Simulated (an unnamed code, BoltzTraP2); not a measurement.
**NaLiH2 (invented, started as alpha-NaFeO2): deformation potentials from strained cells**

Aim: how do the band edges of NaLiH2 (invented, started as alpha-NaFeO2) move and split under small strains? The cell was relaxed beforehand at this level; its volume lies 15.2 % under that of the starting entry.

Main program and level: unnamed code; DFT LDA, scalar-relativistic, plane waves, PAW.

## 1. The starting structure

The structure is trigonal, space group R-3m (No. 166). Conventional cell: a = 3.060 Å, b = 3.060 Å, c = 15.065 Å, α = 90.00°, β = 90.00°, γ = 120.00°. Nearest to Li lie 6 H at 2.08 Å. Na has 6 H at 2.27 Å nearest. Nearest to H lie 3 Li at 2.08 Å and 3 Na at 2.27 Å. Farther neighbours are not listed.

## 2. Tight relaxation

The runs that follow take small differences, which need a base closer to rest than an ordinary relaxation gives.

input.yaml

```yaml
crystal:
  lattice:
    - [1.5299415016, 0.8833122961, 5.0216869271]
    - [-1.5299415016, 0.8833122961, 5.0216869271]
    - [0.0, -1.7666241174, 5.0216870106]
  atoms:
    - { symbol: Li, position: [1.0, 0.0, 0.0] }
    - { symbol: Na, position: [0.5, 0.5, 0.5] }
    - { symbol: H, position: [0.2608913235, 0.2608913235, 0.2608913235] }
    - { symbol: H, position: [0.7391086765, 0.7391086765, 0.7391086765] }
kpoints:
  mp_grid: { grid: [9, 9, 9] }
hamiltonian:
  xc: lda
scf:
  occupations: { method: fixed }
output:
  forces: true
  stress: true
  eigenvalues: true
  write_density: true
  write_potential: true
  elf: true
  volumetric_format: npy
relax:
  adjacent_minimum: "off"
  f_tol: 0.001
  max_steps: 60
  cell: { stress_tol: 0.01 }
```

Launch:

```sh
$ dft run input.yaml --threads 2 --pin off --max-ram 5120MiB --backend cpu --events-out ev --progress --plain --runs-dir out
```

Numbers of over 12 decimals in the logs are rounded to 6 here.

The program printed:

```text
[...]
cell:  # Å, volume = 40.7138 Å³
    - [1.530193, 0.883457, 5.019482]
    - [-1.530193, 0.883457, 5.019482]
    - [0, -1.766914, 5.019482]
  atoms:
    - { symbol: Li, position: [1.0, 0.0, 5.551115123125783e-17] }
    - { symbol: Na, position: [0.5, 0.5, 0.5] }
    - { symbol: H, position: [0.260899, 0.260899, 0.260899] }
    - { symbol: H, position: [0.739101, 0.739101, 0.739101] }
[key lines of the parts left out:]
SCF converged after 3 iterations
Free energy (F): -1700.721524 eV
Fermi energy:    1.111308 eV
P = ⅓ Tr σ = 0.0012 GPa (0.012 kbar)
```

The job ended after 3.6 s (2 threads of Arm Neoverse V2, shared host; peak memory 0.33 GiB).

Little changed from the start: no atom moved by 0.005 Å and no cell edge by 0.1 %.

Numbers from this step:

| Quantity | Value |
| --- | --- |
| free energy | -1700.7215 eV |
| pressure | 0.001164 GPa |
| energy per atom | -425.1804 eV |
| volume per atom | 10.18 Å³ |
| VBM k | 0.1111, -0.3333, -0.3333 |
| CBM k | 0, 0, 0 |
| gap on the ground-state mesh | 3.885 eV |
| direct gap on the ground-state mesh | 4.046 eV |

## 3. Curvature at the band edges

Central differences along 13 directions give the curvature at each extremum. Two step lengths are used, which the caption names.

input.yaml

```yaml
crystal:
  lattice:
    - [1.5301926332, 0.8834572869, 5.0194819607]
    - [-1.5301926332, 0.8834572869, 5.0194819607]
    - [0.0, -1.7669140992, 5.0194820442]
  atoms:
    - { symbol: Li, position: [1.0, 0.0, 0.0] }
    - { symbol: Na, position: [0.5, 0.5, 0.5] }
    - { symbol: H, position: [0.2608989625, 0.2608989625, 0.2608989625] }
    - { symbol: H, position: [0.7391010375, 0.7391010375, 0.7391010375] }
kpoints:
  mp_grid: { grid: [9, 9, 9] }
hamiltonian:
  xc: lda
scf:
  occupations: { method: gaussian, width: 0.01 }
  n_extra_bands: 10
output:
  eigenvalues: true
  eigenstates:
    kpoints:
      - [0.0, 0.0, 0.0]
      - [0.001948302, -0.001948302, 0.0]
      - [0.001124853, 0.001124853, -0.002249705]
      - [0.006391003, 0.006391003, 0.006391003]
      - [0.002173048, -0.000582266, -0.001590782]
      - [0.000582266, -0.002173048, 0.001590782]
      - [0.005896779, 0.003141464, 0.004519122]
      - [-0.003141464, -0.005896779, -0.004519122]
      [... 204 more points cut here ...]
checkpoint:
  read: start.run
  write: ck
  compress: false
  write_wavefunctions: false
  write_every: 100000
```

The program printed:

```text
Warning: checkpoint.read: basis.fft_grid_basis: the saved state records [[1, -1, 0], [0, 1, 0], [0, -1, 1]]; without it this run's FFT boxes would lie on [[1, 0, -1], [0, 1, -1], [0, 0, 1]]; this run lays them on the saved basis, on which the saved density and orbitals are stored
[...]
Crystal: 4 atoms, lattice volume = 40.714 Å³
Basis set: ecut = 420 eV, 803 PW (Γ), FFT grids on a1−a2, a2, −a2+a3
[...]
--- Band table (eV; the first three rows and the last of 85) ---
  k-point 0: bands = [... 3 lower, -21.0681, -21.0681, -3.5752, -0.4111, 4.9960, 13.3540, 15.0210, 15.8144, ... 6 higher]
  k-point 1: bands = [... 3 lower, -21.0922, -21.0732, -3.3597, -0.2570, 5.2180, 11.6733, 13.8586, 14.6801, ... 6 higher]
  k-point 2: bands = [... 3 lower, -21.1171, -21.0863, -2.7340, 0.1606, 5.8651, 9.0209, 11.5557, 13.3351, ... 6 higher]
  k-point 84: bands = [... 3 lower, -21.0922, -21.0732, -2.3150, -2.1038, 8.5603, 10.8400, 12.2000, 13.2798, ... 6 higher]
[key lines of the parts left out:]
SCF converged after 2 iterations
Free energy (F): -1700.721524 eV
Fermi energy:    3.053676 eV
```

Run time: 3 s. Hardware: 2 threads; peak memory 0.31 GiB; 5.8 s of CPU time.

This step gave:

```yaml
gap: 3.873 eV
least_direct_gap_at_the_extrema: 3.921 eV
```

Principal masses from central differences at 0.008 and 0.03 1/Å; none where several bands meet, where no mass tensor could be fitted or where the gap at the point is too small for a parabola. Band extrema:

```
      band               point      k1       k2       k3  valleys in the zone  degeneracy  E - E_VBM (eV)  direct gap there (eV)  m1 (m_e)  m2 (m_e)  m3 (m_e)  DOS mass of one valley (m_e)  conductivity mass (m_e)  non-parabolicity (1/eV)
conduction                   Γ       0        0        0                    1           1           3.873                  5.407     0.237       1.4       1.4                         0.775                    0.531                        -
conduction                   F       0     -0.5     -0.5                    3           1           3.898                  3.921         -         -         -                             -                        -                        -
   valence   (0.04,0.27,-0.23)  0.0449   0.2656  -0.2274                   12           1               0                  5.272         -         -         -                             -                        -                        -
   valence  (0.17,-0.32,-0.18)   0.168  -0.3216   -0.178                   12           1         -0.0016                   4.54     0.418      1.82        38                          3.07                     1.01                        -
```

The refined gap is 3.873 eV, 12 meV under the value on the ground-state mesh, which misses an extremum.

## 4. Strained cell: uniform, +0.5 %

Uniform scaling of the cell gives the volume potentials and the stiffness against it.

The cell differs from the one that the last finished run ended in (a 5.321 → 5.348 Å, b 5.321 → 5.348 Å, c 5.321 → 5.348 Å).

input.yaml

```yaml
crystal:
  lattice:
    - [1.5378435963, 0.8878745733, 5.0445793705]
    - [-1.5378435963, 0.8878745733, 5.0445793705]
    - [0.0, -1.7757486697, 5.0445794544]
  atoms:
    - { symbol: Li, position: [1.0, 0.0, 0.0] }
    - { symbol: Na, position: [0.5, 0.5, 0.5] }
    - { symbol: H, position: [0.2608989625, 0.2608989625, 0.2608989625] }
    - { symbol: H, position: [0.7391010375, 0.7391010375, 0.7391010375] }
kpoints:
  mp_grid: { grid: [9, 9, 9] }
hamiltonian:
  xc: lda
scf:
  occupations: { method: gaussian, width: 0.01 }
  n_extra_bands: 7
output:
  forces: true
  stress: true
  eigenvalues: true
  eigenstates:
    kpoints:
      - [0.0, 0.0, 0.0]
      - [0.0, 0.5, 0.5]
      - [0.5, 0.0, 0.5]
      - [0.5, 0.5, 0.0]
      - [-0.04489015, -0.2656306, 0.227423298]
      - [-0.04489015, 0.227423298, -0.2656306]
      - [-0.2656306, -0.04489015, 0.227423298]
      - [0.227423298, -0.04489015, -0.2656306]
      - [-0.2656306, 0.227423298, -0.04489015]
      - [0.227423298, -0.2656306, -0.04489015]
  write_potential: true
  volumetric_format: npy
relax:
  adjacent_minimum: "off"
  f_tol: 0.002
  max_steps: 30
```

The program printed:

```text
[...]
--- Relaxed structure (3 steps of the walk, 2 accepted, 0 SCFs on fresh bases) ---
  F+E_penalty+E_count = -1700.72062953 eV   max|allowed force component| = 3.113e-6 eV/Å
  atoms:
    - { symbol: Li, position: [1.000000, 1.6653345369377348e-16, 5.551115123125783e-17] }
    - { symbol: Na, position: [0.500000, 0.500000, 0.500000] }
    - { symbol: H, position: [0.260740, 0.260740, 0.260740] }
    - { symbol: H, position: [0.739260, 0.739260, 0.739260] }
[key lines of the parts left out:]
SCF converged after 5 iterations
Free energy (F): -1700.720630 eV
Fermi energy:    2.956903 eV
P = ⅓ Tr σ = -0.4680 GPa (-4.680 kbar)
```

Wall time 4.1 s (2 threads); peak memory 0.33 GiB; 7.8 s of CPU time.

No atom moved by 0.005 Å in the relaxation.

From the run's Fermi level; bands 1 to 7 are filled. Levels at the listed points:

```
     k1       k2       k3  band 5 (eV)  band 6 (eV)  band 7 (eV)  band 8 (eV)  band 9 (eV)  band 10 (eV)
      0        0        0       -24.12       -6.567       -3.435        1.931         10.2          11.8
      0      0.5      0.5       -24.14       -3.575       -1.941        1.964        2.146         8.436
    0.5        0      0.5       -24.14       -3.575       -1.941        1.964        2.146         8.436
    0.5      0.5        0       -24.14       -3.575       -1.941        1.964        2.146         8.436
-0.0449  -0.2656   0.2274       -24.14       -3.879       -1.917        3.329        3.939         4.957
-0.0449   0.2274  -0.2656       -24.14       -3.879       -1.917        3.329        3.939         4.957
-0.2656  -0.0449   0.2274       -24.14       -3.879       -1.917        3.329        3.939         4.957
 0.2274  -0.0449  -0.2656       -24.14       -3.879       -1.917        3.329        3.939         4.957
-0.2656   0.2274  -0.0449       -24.14       -3.879       -1.917        3.329        3.939         4.957
 0.2274  -0.2656  -0.0449       -24.14       -3.879       -1.917        3.329        3.939         4.957
```

The pressure is -0.47 GPa.

## 5. Strained cell: uniform, -0.5 %

The same strain reversed: the difference of the two runs gives the linear term.

The cell differs from the one that the last finished run ended in (a 5.348 → 5.295 Å, b 5.348 → 5.295 Å, c 5.348 → 5.295 Å).

Changes to input.yaml since step 4:

```diff
@@ -2,5 +2,5 @@
   lattice:
-    - [1.5378435963, 0.8878745733, 5.0445793705]
-    - [-1.5378435963, 0.8878745733, 5.0445793705]
-    - [0.0, -1.7757486697, 5.0445794544]
+    - [1.52254167, 0.8790400004, 4.9943845509]
+    - [-1.52254167, 0.8790400004, 4.9943845509]
+    - [0.0, -1.7580795287, 4.994384634]
   atoms:
```

The program printed:

```text
[...]
Crystal: 4 atoms, lattice volume = 40.106 Å³
Basis set: ecut = 420 eV, 791 PW (Γ), FFT grids on a1−a2, a2, −a2+a3
Bands: 14, of which v1, the nominal top of the filled ones, is band 7 counted from 1 (6 counted from 0)
Symmetry: 12 space group operations
[...]
k-points: 85 of 729
[...]
--- Relaxed structure (4 steps of the walk, 3 accepted, 0 SCFs on fresh bases) ---
  F+E_penalty+E_count = -1700.72059350 eV   max|allowed force component| = 5.179e-6 eV/Å
  atoms:
    - { symbol: Li, position: [1.0, -5.551115123125783e-17, 0.0] }
    - { symbol: Na, position: [0.5, 0.5, 0.5] }
    - { symbol: H, position: [0.261055, 0.261055, 0.261055] }
    - { symbol: H, position: [0.738945, 0.738945, 0.738945] }
[key lines of the parts left out:]
SCF converged after 2 iterations
Free energy (F): -1700.720593 eV
Fermi energy:    3.152374 eV
P = ⅓ Tr σ = 0.4983 GPa (4.983 kbar)
```

It took 5 s on 2 threads; peak memory 0.33 GiB; 9.3 s of CPU time.

Hardly anything moved in the relaxation; the energy changed by under 0.2 meV an atom.

From the run's Fermi level; bands 1 to 7 are filled. Levels at the listed points:

```
     k1       k2       k3  band 5 (eV)  band 6 (eV)  band 7 (eV)  band 8 (eV)  band 9 (eV)  band 10 (eV)
      0        0        0       -24.13       -6.691       -3.495        1.954         10.4         12.14
      0      0.5      0.5       -24.16       -3.649       -1.965        1.972         2.18         8.567
    0.5        0      0.5       -24.16       -3.649       -1.965        1.972         2.18         8.567
    0.5      0.5        0       -24.16       -3.649       -1.965        1.972         2.18         8.567
-0.0449  -0.2656   0.2274       -24.16       -3.956       -1.944        3.355        3.978          5.05
-0.0449   0.2274  -0.2656       -24.16       -3.956       -1.944        3.355        3.978          5.05
-0.2656  -0.0449   0.2274       -24.16       -3.956       -1.944        3.355        3.978          5.05
 0.2274  -0.0449  -0.2656       -24.16       -3.956       -1.944        3.355        3.978          5.05
-0.2656   0.2274  -0.0449       -24.16       -3.956       -1.944        3.355        3.978          5.05
 0.2274  -0.2656  -0.0449       -24.16       -3.956       -1.944        3.355        3.978          5.05
```

The pressure is 0.50 GPa.

## 6. Strained cell: along x, +0.5 %

A stretch along x gives the potentials and stresses for that axis.

Changes to input.yaml since step 5:

```diff
@@ -2,5 +2,5 @@
   lattice:
-    - [1.52254167, 0.8790400004, 4.9943845509]
-    - [-1.52254167, 0.8790400004, 4.9943845509]
-    - [0.0, -1.7580795287, 4.994384634]
+    - [1.5378435963, 0.8834572869, 5.0194819607]
+    - [-1.5378435963, 0.8834572869, 5.0194819607]
+    - [0.0, -1.7669140992, 5.0194820442]
   atoms:
```

The program printed:

```text
[...]
Crystal: 4 atoms, lattice volume = 40.917 Å³
Basis set: ecut = 420 eV, 807 PW (Γ), FFT grids on a1−a2, a2, −a2+a3
Bands: 14, of which v1, the nominal top of the filled ones, is band 7 counted from 1 (6 counted from 0)
Symmetry: 4 space group operations
[...]
k-points: 205 of 729
[...]
--- Relaxed structure (3 steps of the walk, 3 accepted, 0 SCFs on fresh bases) ---
  F+E_penalty+E_count = -1700.72130646 eV   max|allowed force component| = 2.414e-4 eV/Å
  atoms:
    - { symbol: Li, position: [1.000000, -5.551115123125783e-17, -5.551115123125783e-17] }
    - { symbol: Na, position: [0.5, 0.5, 0.500000] }
    - { symbol: H, position: [0.260410, 0.260410, 0.261763] }
    - { symbol: H, position: [0.739590, 0.739590, 0.738237] }
[key lines of the parts left out:]
SCF converged after 4 iterations
Free energy (F): -1700.721306 eV
Fermi energy:    3.036688 eV
P = ⅓ Tr σ = -0.1561 GPa (-1.561 kbar)
```

The job ended after 9.1 s (2 threads; peak memory 0.38 GiB).

No atom moved by 0.005 Å in the relaxation.

From the run's Fermi level; bands 1 to 7 are filled. Levels at the listed points:

```
     k1       k2       k3  band 5 (eV)  band 6 (eV)  band 7 (eV)  band 8 (eV)  band 9 (eV)  band 10 (eV)
      0        0        0       -24.13       -6.624       -3.456         1.94        10.22         11.89
      0      0.5      0.5       -24.16       -3.628       -1.971        1.939        2.126         8.476
    0.5        0      0.5       -24.16       -3.628       -1.971        1.939        2.126         8.476
    0.5      0.5        0       -24.16       -3.603       -1.952        1.975        2.157         8.373
-0.0449  -0.2656   0.2274       -24.16       -3.918       -1.936        3.338        3.927         4.991
-0.0449   0.2274  -0.2656       -24.16       -3.922       -1.939         3.31        3.945         4.953
-0.2656  -0.0449   0.2274       -24.16       -3.918       -1.936        3.338        3.927         4.991
 0.2274  -0.0449  -0.2656       -24.16       -3.922       -1.939         3.31        3.945         4.953
-0.2656   0.2274  -0.0449       -24.16       -3.935       -1.948        3.316        3.935         4.967
 0.2274  -0.2656  -0.0449       -24.16       -3.935       -1.948        3.316        3.935         4.967
```

## 7. Strained cell: along x, -0.5 %

The opposite sign, so that central differences cancel the even orders.

Changes to input.yaml since step 6:

```diff
@@ -2,4 +2,4 @@
   lattice:
-    - [1.5378435963, 0.8834572869, 5.0194819607]
-    - [-1.5378435963, 0.8834572869, 5.0194819607]
+    - [1.52254167, 0.8834572869, 5.0194819607]
+    - [-1.52254167, 0.8834572869, 5.0194819607]
     - [0.0, -1.7669140992, 5.0194820442]
```

The program printed:

```text
[...]
Crystal: 4 atoms, lattice volume = 40.510 Å³
Basis set: ecut = 420 eV, 799 PW (Γ), FFT grids on a1−a2, a2, −a2+a3
Bands: 14, of which v1, the nominal top of the filled ones, is band 7 counted from 1 (6 counted from 0)
Symmetry: 4 space group operations
[...]
k-points: 205 of 729
[...]
--- Relaxed structure (3 steps of the walk, 3 accepted, 0 SCFs on fresh bases) ---
  F+E_penalty+E_count = -1700.72129751 eV   max|allowed force component| = 4.114e-4 eV/Å
  atoms:
    - { symbol: Li, position: [1.0, -5.551115123125783e-17, 0.0] }
    - { symbol: Na, position: [0.500000, 0.500000, 0.500000] }
    - { symbol: H, position: [0.261381, 0.261381, 0.260020] }
    - { symbol: H, position: [0.738619, 0.738619, 0.739980] }
[key lines of the parts left out:]
SCF converged after 4 iterations
Free energy (F): -1700.721298 eV
Fermi energy:    3.081291 eV
P = ⅓ Tr σ = 0.1631 GPa (1.631 kbar)
```

Elapsed: 8.9 s, on 2 threads; peak memory 0.38 GiB.

Hardly anything moved in the relaxation; the energy changed by under 0.2 meV an atom.

From the run's Fermi level; bands 1 to 7 are filled. Levels at the listed points:

```
     k1       k2       k3  band 5 (eV)  band 6 (eV)  band 7 (eV)  band 8 (eV)  band 9 (eV)  band 10 (eV)
      0        0        0       -24.12       -6.644       -3.485        1.935        10.37         12.03
      0      0.5      0.5       -24.15       -3.605       -1.945        1.987         2.19         8.517
    0.5        0      0.5       -24.15       -3.605       -1.945        1.987         2.19         8.517
    0.5      0.5        0       -24.15        -3.63       -1.965        1.951        2.158         8.621
-0.0449  -0.2656   0.2274       -24.15       -3.927       -1.935        3.335         3.98         5.006
-0.0449   0.2274  -0.2656       -24.15       -3.923       -1.932        3.364        3.961         5.045
-0.2656  -0.0449   0.2274       -24.15       -3.927       -1.935        3.335         3.98         5.006
 0.2274  -0.0449  -0.2656       -24.15       -3.923       -1.932        3.364        3.961         5.045
-0.2656   0.2274  -0.0449       -24.15        -3.91       -1.922        3.358        3.972         5.029
 0.2274  -0.2656  -0.0449       -24.15        -3.91       -1.922        3.358        3.972         5.029
```

[end of part 1 of 2]

[Launcher and loader lines and one remark on files are left out of these logs.]

[Logs are printed without paths, hosts, clocks, repeated set-up lines and the standing remarks that a program may print on its own settings, such as how far it seeks lower states.]

[Hosts, paths, dates, database ids (printed as entryN), source tags and the programs' standing remarks are cut or masked in the printed files.]
